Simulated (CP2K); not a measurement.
# Core excitations of trifluoroethanol

Wanted: line positions and strengths at the C K edge of trifluoroethanol.

Program: CP2K 2026.2. Level of theory: linear-response TDDFT with core-valence separation, all-electron GAPW. Results are calculated unless marked as measured.

### 1. The structure

Bond lengths: O1–C2 1.435 Å, C2–C3 1.527 Å, C3–F4 1.354 Å, C3–F5 1.351 Å, C3–F6 1.349 Å, O1–H7 0.976 Å, C2–H8 1.094 Å, C2–H9 1.094 Å. Angles: O1–C2–C3 113.9°, O1–C2–H8 107.7°, O1–C2–H9 107.3°, C3–C2–H8 110.1°, C3–C2–H9 109.7°, H8–C2–H9 107.9°, C2–O1–H7 107.5°, C2–C3–F4 110.2°, C2–C3–F5 111.1°, C2–C3–F6 111.9°, F4–C3–F5 107.7°, F4–C3–F6 107.8°, F5–C3–F6 108.0°.

### 2. Geometry

The start structure is a rough guess, built from the bonding pattern.

The input, run.inp:

```
&GLOBAL
  PROJECT mol
  RUN_TYPE GEO_OPT
  PRINT_LEVEL LOW
  PREFERRED_DIAG_LIBRARY SCALAPACK
&END GLOBAL
&MOTION
  &GEO_OPT
    OPTIMIZER BFGS
    MAX_ITER 60
    MAX_FORCE 6.0E-4
    MAX_DR 6.0E-3
    RMS_DR 3.0E-3
  &END GEO_OPT
&END MOTION
&FORCE_EVAL
  &DFT
    BASIS_SET_FILE_NAME BASIS_MOLOPT_UZH
    POTENTIAL_FILE_NAME POTENTIAL_UZH
    CHARGE 0
    &MGRID
      CUTOFF 320
      REL_CUTOFF 40
    &END MGRID
    &SCF
      EPS_SCF 1.0E-6
      MAX_SCF 60
    &END SCF
    &XC
      &XC_FUNCTIONAL PBE
      &END XC_FUNCTIONAL
    &END XC
  &END DFT
  &SUBSYS
    &CELL
      ABC 11 11 11
      PERIODIC XYZ
    &END CELL
    &TOPOLOGY
      &CENTER_COORDINATES
      &END CENTER_COORDINATES
    &END TOPOLOGY
    &COORD
      O    -1.638000   -0.216400    0.175400
      C    -0.398700    0.483100    0.363400
      C     0.823900   -0.280100   -0.140000
      F     0.658500   -0.623900   -1.439200
      F     1.939100    0.477000   -0.053700
      F     1.034300   -1.412400    0.562800
      H    -1.643700   -0.561500   -0.737200
      H    -0.295100    0.695000    1.431600
      H    -0.480400    1.439100   -0.163100
    &END COORD
    &KIND O
      BASIS_SET TZV2P-MOLOPT-PBE-GTH-q6
      POTENTIAL GTH-PBE-q6
    &END KIND
    &KIND C
      BASIS_SET TZV2P-MOLOPT-PBE-GTH-q4
      POTENTIAL GTH-PBE-q4
    &END KIND
    &KIND F
      BASIS_SET TZV2P-MOLOPT-PBE-GTH-q7
      POTENTIAL GTH-PBE-q7
    &END KIND
    &KIND H
      BASIS_SET TZV2P-MOLOPT-PBE-GTH-q1
      POTENTIAL GTH-PBE-q1
    &END KIND
  &END SUBSYS
&END FORCE_EVAL
```

The run is started by

```console
OMP_NUM_THREADS=2 cp2k.psmp -i run.inp -o run.out
```

Numbers of over 12 decimals in the logs are rounded to 6 here.

Log:

```text
 [... set-up and first SCF ...]
    14 DIIS/Diag.  0.96E-06    0.6     0.00000046      -101.9218025070 -5.60E-12
  *** SCF run converged in    14 steps ***
  Electronic density on regular grids:        -38.0000023706       -0.0000023706
  Core density on regular grids:               37.9999999987       -0.0000000013
  Total charge density on r-space grids:       -0.0000023719
  Total charge density g-space grids:          -0.0000023719
  Overlap energy of the core charge distribution:               6.0882e-07
[...]
Total charge density on r-space grids:        0.0000093818
  Total charge density g-space grids:           0.0000093818
  Overlap energy of the core charge distribution:               5.26737e-07
  Self energy of the core charge distribution:               -265.483848
  Core Hamiltonian energy:                                     75.957315
  Hartree energy:                                             109.630667
  Exchange-correlation energy:                                -22.029953
  Total energy:                                              -101.925818
 ENERGY| Total FORCE_EVAL ( QS ) energy [hartree]           -101.925818
```

The job ended after 4.8 min (2 threads of Arm Neoverse V2, shared host; peak memory 0.76 GiB; 8.1 min of CPU time).

The optimisation converged. Bond lengths (Å): O1–C2 1.421, C2–C3 1.528, C3–F4 1.379, C3–F5 1.372, C3–F6 1.361, O–H 0.974, C–H 1.097 to 1.103.

### 3. C K edge, PBEh(45%), aug-cc-pVDZ

One atom of each bonding pattern is excited: C2 (bonded to C, O and 2 H) and C3 (bonded to C and 3 F).

The input, run.inp:

```
&GLOBAL
  PROJECT mol
  RUN_TYPE ENERGY
  PRINT_LEVEL LOW
  PREFERRED_DIAG_LIBRARY SCALAPACK
&END GLOBAL
&FORCE_EVAL
  &DFT
    BASIS_SET_FILE_NAME EMSL_BASIS_SETS
    POTENTIAL_FILE_NAME POTENTIAL
    AUTO_BASIS RI_XAS MEDIUM
    CHARGE 0
    &MGRID
      CUTOFF 300
      REL_CUTOFF 50
      NGRIDS 5
    &END MGRID
    &QS
      METHOD GAPW
    &END QS
    &POISSON
      PERIODIC NONE
      PSOLVER WAVELET
    &END POISSON
    &SCF
      SCF_GUESS ATOMIC
      EPS_SCF 1.0E-07
      MAX_SCF 60
    &END SCF
    &XC
      &XC_FUNCTIONAL
        &HYB_GGA_XC_PBEH
          _BETA 0.45
        &END HYB_GGA_XC_PBEH
      &END XC_FUNCTIONAL
      &HF
        FRACTION 0.45
        &MEMORY
          MAX_MEMORY 3600
        &END MEMORY
      &END HF
    &END XC
    &XAS_TDP
      &DONOR_STATES
        DEFINE_EXCITED BY_INDEX
        ATOM_LIST 2 3
        STATE_TYPES 1s 1s
        N_SEARCH 6
        LOCALIZE
      &END DONOR_STATES
      TAMM_DANCOFF T
      N_EXCITED 30
      GRID C 150 200
      &KERNEL
        RI_REGION 3
        &XC_FUNCTIONAL
          &HYB_GGA_XC_PBEH
            _BETA 0.45
          &END HYB_GGA_XC_PBEH
        &END XC_FUNCTIONAL
        &EXACT_EXCHANGE
          FRACTION 0.45
        &END EXACT_EXCHANGE
      &END KERNEL
    &END XAS_TDP
    &LOCALIZE
    &END LOCALIZE
  &END DFT
  &SUBSYS
    &CELL
      ABC 12 12 12
      PERIODIC NONE
    &END CELL
    &TOPOLOGY
      &CENTER_COORDINATES
      &END CENTER_COORDINATES
    &END TOPOLOGY
    &COORD
      O    -1.614983   -0.261800    0.181591
      C    -0.408841    0.467738    0.361435
      C     0.819714   -0.295453   -0.132196
      F     0.675814   -0.626864   -1.462725
      F     1.951342    0.469613   -0.004700
      F     1.039385   -1.453476    0.547779
      H    -1.754122   -0.383547   -0.774648
      H    -0.291643    0.641264    1.438069
      H    -0.416665    1.442526   -0.154605
    &END COORD
    &KIND O
      BASIS_SET aug-cc-pVDZ
      POTENTIAL ALL
    &END KIND
    &KIND C
      BASIS_SET aug-cc-pVDZ
      POTENTIAL ALL
    &END KIND
    &KIND F
      BASIS_SET aug-cc-pVDZ
      POTENTIAL ALL
    &END KIND
    &KIND H
      BASIS_SET aug-cc-pVDZ
      POTENTIAL ALL
    &END KIND
  &END SUBSYS
&END FORCE_EVAL
```

Log:

```text
[banner, memory and clock lines left out]
 [... set-up lines ...]
 [... banner ...]
 TOTAL NUMBERS AND MAXIMUM NUMBERS
  Total number of            - Atomic kinds:                                   4
                             - Atoms:                                          9
                             - Shell sets:                                    63
                             - Shells:                                        69
                             - Primitive Cartesian functions:                123
                             - Cartesian basis functions:                    177
                             - Spherical basis functions:                    165
  Maximum angular momentum of the orbital basis functions:                     2
 SCF PARAMETERS         Density guess:                                    ATOMIC
                        max_scf:                                              60
                        max_scf_history:                                       0
                        max_diis:                                              4
                        eps_scf:                                        1.00E-07
                        eps_scf_history:                                0.00E+00
                        eps_diis:                                       1.00E-01
                        eps_eigval:                                     1.00E-05
                        level_shift [a.u.]:                             0.000000
                        Mixing method:                           DIRECT_P_MIXING
                        No outer SCF
 Extrapolation method: initial_guess
 Number of electrons:                                                         50
 Number of occupied orbitals:                                                 25
 Number of molecular orbitals:                                                25
 Number of orbital functions:                                                165
 Number of independent orbital functions:                                    165
 SCF WAVEFUNCTION OPTIMIZATION
  Step     Update method      Time    Convergence         Total energy    Change
     1 P_Mix/Diag. 0.40E+00    9.2     0.46267848      -453.4123861587 -4.53E+02
     2 P_Mix/Diag. 0.40E+00    1.8     0.28245851      -452.8576438265  5.55E-01
     3 P_Mix/Diag. 0.40E+00    1.9     0.17379694      -452.6159508483  2.42E-01
     4 P_Mix/Diag. 0.40E+00    1.9     0.10614205      -452.5067808315  1.09E-01
     5 P_Mix/Diag. 0.40E+00    1.9     0.06458874      -452.4546666942  5.21E-02
     6 DIIS/Diag.  0.37E-02    1.9     0.04997919      -452.4283922897  2.63E-02
     7 DIIS/Diag.  0.75E-03    1.9     0.00094039      -452.3964974408  3.19E-02
     8 DIIS/Diag.  0.30E-03    1.9     0.00111152      -452.3964991359 -1.70E-06
     9 DIIS/Diag.  0.21E-03    1.9     0.00038260      -452.3964994452 -3.09E-07
    10 DIIS/Diag.  0.10E-03    1.8     0.00016572      -452.3964995084 -6.32E-08
    11 DIIS/Diag.  0.21E-04    1.9     0.00001371      -452.3964995539 -4.55E-08
    12 DIIS/Diag.  0.29E-05    1.8     0.00000184      -452.3964995543 -3.62E-10
    13 DIIS/Diag.  0.11E-05    1.9     0.00000050      -452.3964995543 -1.08E-11
    14 DIIS/Diag.  0.92E-06    1.9     0.00000026      -452.3964995543 -4.55E-13
    15 DIIS/Diag.  0.77E-07    1.9     0.00000003      -452.3964995543  0.00E+00
  *** SCF run converged in    15 steps ***
  Electronic density on regular grids:        -35.1979801465       14.8020198535
  Core density on regular grids:               50.0000000000        0.0000000000
  Hard and soft densities (Lebedev):         -173.1960954958     -158.3940789711
  Total Rho_soft + Rho1_hard - Rho1_soft      -49.9999966712
  Total charge density (r-space):               0.0000033288
  Total Rho_soft + Rho0_soft (g-space):         0.0000030058
  Overlap energy of the core charge distribution:               1.48015e-06
  Self energy of the core charge distribution:               -449.057204
  Core Hamiltonian energy:                                    -34.054761
  Hartree energy:                                             106.040749
  Exchange-correlation energy:                                -10.983101
  Hartree-Fock Exchange energy:                               -22.403042
  GAPW| Exc from hard and soft atomic rho1:                   -18.088341
  GAPW| local Eh = 1 center integrals:                        -23.850801
  Total energy:                                              -452.396500
  !===========================================================================!
  !                              XAS TDP                                      !
  !    Starting TDDFPT driven X-rays absorption spectroscopy calculations     !
  !===========================================================================!
  # Create and initialize the XAS_TDP environment
 LOCALIZE| The spread relative to a set of orbitals is computed
 LOCALIZE| Orbitals to be localized: Those with index between          1 and        6
 LOCALIZE| Spread defined by the Berry phase operator
 LOCALIZE| Optimal unitary transformation generated by Jacobi algorithm
  XAS_TDP| Reference calculation: Restricted Closed-Shell Kohn-Sham
  XAS_TDP| Tamm-Dancoff Approximation (TDA): On
  XAS_TDP| Transition Dipole Representation: VELOCITY
  XAS_TDP| EPS_PGF_XAS: 1.0E-05 (= EPS_PGF_ORB)
  XAS_TDP| EPS_FILTER: 1.0E-10
  XAS_TDP| Radial Grid(s) Info: Kind,  na,  nr
                                   C, 150, 200
  XAS_TDP| RI Region's Radius:  3.00 Ang
  XAS_TDP| XC Kernel Functional(s) used for the kernel:
 [... set-up lines ...]
  XAS_TDP| Exact Exchange Kernel: Yes
  EXACT_EXCHANGE| Scale: 0.450
  EXACT_EXCHANGE| Potential : Coulomb
  EXACT_EXCHANGE| EPS_SCREENING: 1.0E-08
  XAS_TDP| Overlap matrix occupation:  1.00
  # Localizing core orbitals for better identification
    Spread Functional     sum_in -w_i ln(|z_in|^2)    sum_in w_i(1-|z_in|^2)
                          sum_in w_i(1-|z_in|^2)/n
    Initial Spread (Berry) :                 0.3789613749        0.3786068596
                                             0.0631011433
    Localization by iterative Jacobi rotation
    Localization  for spin   1 converged in      2 iterations
    Spread Functional     sum_in -w_i ln(|z_in|^2)    sum_in w_i(1-|z_in|^2)
                          sum_in w_i(1-|z_in|^2)/n
    Total Spread (Berry) :                   0.3754840311        0.3751333274
                                             0.0625222212
  # Diagonalize localized MOs wrt the KS matrix in the subspace of each excited
    atom for better donor state identification.
  # Assign the relevant subset of the    6  lowest energy MOs to excited atoms
                    Associated    Associated        Distance to   MO spread (Ang^2)
  Spin  MO index    atom index     atom kind    MO center (Ang)   -w_i ln(|z_ij|^2)
     1         5             3             C          1.751E-04           2.750E-02
     1         6             2             C          7.313E-05           2.755E-02
  # Integrating the xc kernel on the atomic grids ...
      Excited atom, natoms in RI_REGION:
                 2                    9
                 3                    9
  # Computing the RI 3-center Coulomb integrals ...
  # Computing the RI 3-center Exchange integrals for batch    1(/   1) of 2 atoms of kind: C
  # Start of calculations for donor state of type 1s for atom   2 of kind C
    The following localized MO(s) have been associated with the donor state(s)
    based on the overlap with the components of a minimal STO basis:
                                             Spin   MO index     overlap(sum)
                                                1          6          0.99377
    The next best overlap for spin 1 is 0.00000 for MO with index    1
    Mulliken population analysis retricted to the associated MO(s) yields:
                                                  Spin  MO index     charge
                                                     1         6      0.994
    Calculations done:
    First singlet XAS excitation energy (eV):                285.360101
  # Start of calculations for donor state of type 1s for atom   3 of kind C
    The following localized MO(s) have been associated with the donor state(s)
    based on the overlap with the components of a minimal STO basis:
                                             Spin   MO index     overlap(sum)
                                                1          5          0.99625
    The next best overlap for spin 1 is 0.00000 for MO with index    1
    Mulliken population analysis retricted to the associated MO(s) yields:
                                                  Spin  MO index     charge
                                                     1         5      0.997
    Calculations done:
    First singlet XAS excitation energy (eV):                289.691570
  !===========================================================================!
  !     End of TDDFPT driven X-rays absorption spectroscopy calculations      !
  !===========================================================================!
 ENERGY| Total FORCE_EVAL ( QS ) energy [hartree]           -452.396500
```

The job ended after 45 s (2 threads; peak memory 1.5 GiB).

165 basis functions. The leading line of an atom is its first one with 35 % of the strongest within 2.5 eV of its lowest line over the strength cut. The first lines with a strength over 0.0015, states within 0.01 eV together:

```csv
atom,energy (eV),states,"strength, one atom"
"C2 (bonded to C, O and 2 H)",285.36,1,0.0292
,286.35,1,0.0157
,286.52,1,0.0258
,287.47,1,0.0052
,287.97,1,0.0141
,288.21,1,0.0028
,288.32,1,0.0114
C3 (bonded to C and 3 F),289.69,1,0.0796
,290.01,1,0.0884
,291.36,1,0.0214
,292.11,1,0.0331
,292.21,1,0.0061
,292.65,1,0.0029
,293.19,1,0.0158
```

On this uncorrected scale the thresholds (GW2X ionisation energy less its shift, from the run below) lie at C2 288.4 and C3 293.3 eV; lines above them are discretised continuum.

Broadened with Gaussians of full width 0.5 eV, alike atoms added (oscillator strength per eV; rows of zeros left out):

```csv
E (eV),sum,C2,C3
284.75,0.001,0.001,0.000
285.00,0.013,0.013,0.000
285.25,0.048,0.048,0.000
285.50,0.044,0.044,0.000
285.75,0.011,0.011,0.000
286.00,0.011,0.011,0.000
286.25,0.048,0.048,0.000
286.50,0.071,0.071,0.000
286.75,0.033,0.033,0.000
287.00,0.005,0.005,0.000
287.25,0.006,0.006,0.000
287.50,0.012,0.012,0.000
287.75,0.020,0.020,0.000
288.00,0.037,0.037,0.000
288.25,0.037,0.037,0.000
288.50,0.018,0.018,0.000
288.75,0.007,0.007,0.000
289.00,0.024,0.023,0.001
289.25,0.060,0.043,0.018
289.50,0.153,0.044,0.109
289.75,0.257,0.034,0.223
290.00,0.237,0.019,0.218
290.25,0.116,0.024,0.092
290.50,0.040,0.028,0.012
290.75,0.030,0.029,0.001
291.00,0.028,0.018,0.010
291.25,0.042,0.007,0.035
291.50,0.037,0.004,0.033
291.75,0.031,0.007,0.024
292.00,0.070,0.008,0.062
292.25,0.071,0.009,0.062
292.50,0.029,0.009,0.020
292.75,0.016,0.006,0.009
293.00,0.028,0.007,0.021
293.25,0.037,0.007,0.030
293.50,0.021,0.006,0.015
293.75,0.031,0.018,0.012
294.00,0.038,0.022,0.016
294.25,0.035,0.021,0.014
294.50,0.052,0.035,0.016
294.75,0.048,0.027,0.021
295.00,0.037,0.017,0.021
```

### 4. GW2X correction, C K edge

Changed: GW2X switched on. The orbitals of the earlier run with this functional and basis are copied in, so most of the SCF is skipped.

Edit run.inp of step 3 so:

```diff
@@ -25,3 +25,3 @@
     &SCF
-      SCF_GUESS ATOMIC
+      SCF_GUESS RESTART
       EPS_SCF 1.0E-07
@@ -64,2 +64,4 @@
       &END KERNEL
+      &GW2X
+      &END GW2X
     &END XAS_TDP
```

Log:

```text
 [... SCF ...]
 Total energy:                                              -452.396500
 [...]
  # Start of calculations for donor state of type 1s for atom   2 of kind C
    The following localized MO(s) have been associated with the donor state(s)
    based on the overlap with the components of a minimal STO basis:
                                             Spin   MO index     overlap(sum)
                                                1          6          0.99377
    The next best overlap for spin 1 is 0.00000 for MO with index    1
    Mulliken population analysis retricted to the associated MO(s) yields:
                                                  Spin  MO index     charge
                                                     1         6      0.994
    - GW2X correction for donor MO with spin  1 and MO index    6:
                             iteration                convergence (eV)
                                     1                       11.319941
                                     2                        1.104168
                                     3                        0.005446
      Final GW2X shift for this donor MO (eV):   6.654211
    Calculations done:
    First singlet XAS excitation energy (eV):                292.014312
    Ionization potentials for XPS (GW2X):                    295.086279
  # Start of calculations for donor state of type 1s for atom   3 of kind C
    The following localized MO(s) have been associated with the donor state(s)
    based on the overlap with the components of a minimal STO basis:
                                             Spin   MO index     overlap(sum)
                                                1          5          0.99625
    The next best overlap for spin 1 is 0.00000 for MO with index    1
    Mulliken population analysis retricted to the associated MO(s) yields:
                                                  Spin  MO index     charge
                                                     1         5      0.997
    - GW2X correction for donor MO with spin  1 and MO index    5:
                             iteration                convergence (eV)
                                     1                       11.153394
                                     2                        0.889929
                                     3                        0.003133
      Final GW2X shift for this donor MO (eV):   7.013748
    Calculations done:
    First singlet XAS excitation energy (eV):                296.705317
    Ionization potentials for XPS (GW2X):                    300.317750
  !===========================================================================!
  !     End of TDDFPT driven X-rays absorption spectroscopy calculations      !
  !===========================================================================!
 ENERGY| Total FORCE_EVAL ( QS ) energy [hartree]           -450.706553
```

Wall time 20 s (2 threads); peak memory 1.6 GiB; 35 s of CPU time.

The closing ENERGY line (-450.707 Ha) differs from the SCF total energy (-452.396 Ha); it is printed after the GW2X step and isn't used here.

Against PBEh(45%) in aug-cc-pVDZ, the leading lines move by +6.65 eV (C2, to 292.01) and +7.01 eV (C3, to 296.70).

```csv
atom,GW2X shift (eV),core ionisation energy (eV),leading line (eV),term value (eV)
C2,6.65,295.09,292.01,3.08
C3,7.01,300.32,296.70,3.62
```

(Part 1 of 2 ends here.)

[Banner, clock and machine lines of the logs are left out without a mark of their own.]

[Logs are printed without paths, hosts, clocks, repeated set-up lines and the standing remarks that a program may print on its own settings, such as how far it seeks lower states.]

[Hosts, paths, dates, database ids (printed as entryN), source tags and the programs' standing remarks are cut or masked in the printed files.]
